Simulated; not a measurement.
# AlAs monolayer under biaxial strain in the plane of the sheet, part 3 of 3

Aim: how do the optical modes of AlAs monolayer shift and split under this strain?

DFT PBEsol, scalar-relativistic, plane waves, PAW; PAW set soft_1.

So far, highest optical mode at the zone centre (no LO-TO term) (cm⁻¹): step 4 (modes at rest) 412; step 6 (strain 5 %) 353.

## Step 7: Relaxation of a member: biaxial strain of -3 % in the plane of the sheet

The cell takes a biaxial strain of -3 % in the plane of the sheet. The cell is held, and the atoms relax in it.

Input file input.yaml:

```yaml
crystal:
  lattice:
    - [3.9056259669, 0.0, 0.0]
    - [-1.9528129835, 3.3823713051, 0.0]
    - [0.0, 0.0, 24.7]
  atoms:
    - { symbol: Al, position: [0.3333333333, 0.6666666667, 0.4155671856] }
    - { symbol: As, position: [0.6666666667, 0.3333333333, 0.3941494136] }
  periodic: [true, true, false]
kpoints:
  mp_grid: { grid: [9, 9, 1] }
hamiltonian:
  xc: pbesol
  pseudopotentials: { kind: paw, paw: { folder: soft_1 }, xc_functional: pbe }
scf:
  occupations: { method: fixed }
output:
  forces: true
  stress: true
  eigenvalues: true
relax:
  adjacent_minimum: "off"
  f_tol: 0.001
  max_steps: 60
```

Run with:

```console
dft run input.yaml --threads 4 --pin off --max-ram 16384MiB --backend cpu --events-out ev --progress --plain --runs-dir out
```

Numbers of over 12 decimals in the logs are rounded to 6 here.

Log:

```text
[...]
Crystal: 2 atoms, lattice volume = 326.294 Å³
Basis set: ecut = 420 eV, 6479 PW (Γ), exchange–correlation on 54×54×360 points (8 copies of the dense FFT grid, shifted against one another)
Bands: 13, of which v1, the nominal top of the filled ones, is band 9 counted from 1 (8 counted from 0)
Symmetry: 6 space group operations
[...]
--- Relaxed structure (5 steps of the walk, 5 accepted, 0 SCFs on fresh bases) ---
  F+E_penalty+E_count = -5337.23816566 eV   max|allowed force component| = 1.528e-4 eV/Å
  cell:  # Å, volume = 326.2938 Å³
    - [3.905626, 2.8867487776199222e-11, 0.0]
    - [-1.952813, 3.382371, 0.0]
    - [0.0, 0.0, 24.7]
  atoms:
    - { symbol: Al, position: [0.333333, 0.666667, 0.416559] }
    - { symbol: As, position: [0.666667, 0.333333, 0.393158] }
[key lines of the parts left out:]
SCF converged after 2 iterations
Free energy (F): -5337.238166 eV
Fermi energy:    -5.235178 eV
P = ½ c Tr σ = 2.2348 N/m
```

Run time: 8.7 s. Hardware: 4 threads of Arm Neoverse V1, shared host; peak memory 0.55 GiB; 32 s of CPU time.

Relaxation path:

| step | energy less that of the first step (eV) | largest force component (eV/Å) |
| --- | --- | --- |
| 1 | 0.0000 | 0.1025 |
| 2 | -0.0017 | 0.0639 |
| 3 | -0.0026 | 0.0078 |
| 4 | -0.0026 | 0.0002 |
| 5 | -0.0026 | 0.0002 |

Forces are held to the 6 operations that the run works with; a distortion that breaks them can't arise in this run.

The atoms that moved most (Å):

| atom | dx | dy | dz | length |
| --- | --- | --- | --- | --- |
| Al1 | 0.000 | 0.000 | 0.024 | 0.024 |
| As2 | 0.000 | 0.000 | -0.024 | 0.024 |

Final coordinates:

```xyz
2
Lattice="3.9056 0.0000 0.0000 -1.9528 3.3824 0.0000 0.0000 0.0000 24.7000" Properties=species:S:1:pos:R:3
Al    0.0000    2.2549   10.2890
As    1.9528    1.1275    9.7110
```

Numbers from this step:

* gap on the k-mesh: 2.125 eV
* area per atom: 6.605 Å²

The largest force component left is 0.16 meV/Å.

## Step 8: Modes of this member: biaxial strain of -3 % in the plane of the sheet

The zone-centre modes follow for biaxial strain of -3 % in the plane of the sheet.

input.yaml, the sections that differ from step 7:

```yaml
crystal:
  lattice:
    - [3.9056259669, 0.0, 0.0]
    - [-1.9528129835, 3.382371305, 0.0]
    - [0.0, 0.0, 24.7]
  atoms:
    - { symbol: Al, position: [0.3333333333, 0.6666666667, 0.4165586114] }
    - { symbol: As, position: [0.6666666667, 0.3333333333, 0.3931579878] }
  periodic: [true, true, false]
output:
  eigenvalues: true
phonons:
  method: dfpt
# kpoints, hamiltonian, scf: as in step 7
# relax: removed
```

Log:

```text
[...]
Crystal: 2 atoms, lattice volume = 326.294 Å³
Basis set: ecut = 420 eV, 6479 PW (Γ), exchange–correlation on 54×54×360 points (8 copies of the dense FFT grid, shifted against one another)
Bands: 13, of which v1, the nominal top of the filled ones, is band 9 counted from 1 (8 counted from 0)
Symmetry: 6 space group operations
k-points: 25 of 81 (irreducible under 2 space group operations, time reversal used)
[...]
k-point 2: bands = [... 5 lower, -15.8079, -8.0524, -6.8280, -5.9727, -2.2312, -1.3627 (-1.3627°), 0.1366, 0.5848]
  k-point 24: bands = [... 5 lower, -15.1438, -9.5311, -7.4899, -5.9798, -2.4362, -0.0208 (-0.0208°), 0.2915, 1.0683]
  ° read free of the cell's end (the report's vacuum.weakly_bound_levels)
[...]
ASR residual: 2.447e-4 → 0.000e0 eV/Å²; symmetrization residual: 2.909e-5 eV/Å²
  ASR residual per site (eV/Å²): 4.17e-5 2.45e-4
  Γ frequencies (cm⁻¹): 0.00 0.00 0.00 179.01 434.43 434.43
[...]
[key lines of the parts left out:]
SCF converged after 10 iterations
Free energy (F): -5337.238166 eV
Fermi energy:    -5.235164 eV
```

Run time: 16 s. Hardware: 4 threads; peak memory 0.87 GiB.

Numbers from this step:

| Item | Value |
| --- | --- |
| sum-rule residual before enforcement | 2.45e-4 eV/Å² |
| highest optical mode at the zone centre (no LO-TO term) | 434.4 cm⁻¹ |
| lowest optical zone-centre mode | 179.0 cm⁻¹ |

Without the LO-TO term. Patterns of degenerate modes are one choice out of their space. Modes at Γ, with each element's share of the kinetic energy:

| mode | frequency (cm⁻¹) | symmetry | Al % | As % |
| --- | --- | --- | --- | --- |
| 1 | 0.0 | acoustic | 26 | 74 |
| 2 | 0.0 | acoustic | 26 | 74 |
| 3 | 0.0 | acoustic | 26 | 74 |
| 4 | 179.0 | A1 | 74 | 26 |
| 5 | 434.4 | E | 74 | 26 |
| 6 | 434.4 | E | 74 | 26 |

Displacements in mode 4 (179.0 cm⁻¹), the largest set to 1:
```
Al1  0.00  0.00  1.00
As2  0.00  0.00 -0.36
```

Displacements in mode 6 (434.4 cm⁻¹), the largest set to 1:
```
Al1  0.00  1.00  0.00
As2  0.00 -0.36  0.00
```

The lowest optical mode is real, 179 cm⁻¹, and the highest lies at 434.4 cm⁻¹.

For the highest optical mode at the zone centre (no LO-TO term), step 4 gave 412 cm⁻¹; this run, with strain -3 %, gives 434 cm⁻¹ (+5 %).

## Step 9: All members side by side

The members are set side by side, also those not shown above.

Energies are extrapolated to zero smearing, and E0 is that at rest; the cell is clamped and the atoms are relaxed. State of the crystal along the series:

| strain (%) | E - E0 (meV/atom) | gap on mesh (eV) |
| --- | --- | --- |
| -3 | 28.47 | 2.125 |
| -2 | 12.64 | 2.149 |
| -1 | 3.162 | 2.021 |
| 0 | 0 | 1.803 |
| 1 | 3.124 | 1.565 |
| 2 | 12.45 | 1.319 |
| 3 | 27.83 | 1.074 |
| 4 | 49.05 | 0.8366 |
| 5 | 75.8 | 0.6123 |

Optical modes are counted from below at rest and tracked from member to member by their patterns, and modes that stay within 0.3 cm⁻¹ of each other stand once; labels, where given, are those at rest; the cell is clamped and the atoms are relaxed. Optical modes along the series:

| strain (%) | optical mode 1 A1 (cm⁻¹) | optical mode 2 E (cm⁻¹) |
| --- | --- | --- |
| -3 | 179 | 434.4 |
| -2 | 162.3 | 428.2 |
| -1 | 145.8 | 420.9 |
| 0 | 129.9 | 412.3 |
| 1 | 114.3 | 402.7 |
| 2 | 99.71 | 391.9 |
| 3 | 86.35 | 380.1 |
| 4 | 75.48 | 367.1 |
| 5 | 67.99 | 353.3 |

Value and slope at zero strain of a cubic (a lower polynomial where under five rows exist) through the rows within 2 % of rest. Slopes at rest:

| mode | frequency (cm⁻¹) | shift per percent of strain (cm⁻¹) |
| --- | --- | --- |
| optical mode 1 A1 | 129.8 | -15.74 |
| optical mode 2 E | 412.4 | -9.1 |

## Step 10: What came out

```yaml
members: 9
highest_optical_mode_at_the_zone_centre_no_lo_to_term_at_rest: 412.3 cm⁻¹
optical_mode_1_a1_shift_per_percent: -15.74 cm⁻¹
optical_mode_2_e_shift_per_percent: -9.10 cm⁻¹
```

In words: The fastest shift in the table of slopes is -15.7 cm⁻¹ for each percent (optical mode 1 A1). These are harmonic frequencies at zero temperature: anharmonic shifts, linewidths and thermal expansion are left out. The starting cell was built on a prototype and not taken from a measurement. The PAW files were made for PBE; the program adapts parts of them to the functional of the run, but their partial waves stay those of PBE, an approximation that was not tested in this session. Only the zone centre was solved, so an instability at another wavevector cannot show here. In a sheet the LO-TO splitting vanishes at the zone centre, so no such term is missing here.

[Logs are printed without paths, hosts, clocks, repeated set-up lines and the standing remarks that a program may print on its own settings, such as how far it seeks lower states.]

[Hosts, paths, dates, database ids (printed as entryN), source tags and the programs' standing remarks are cut or masked in the printed files.]
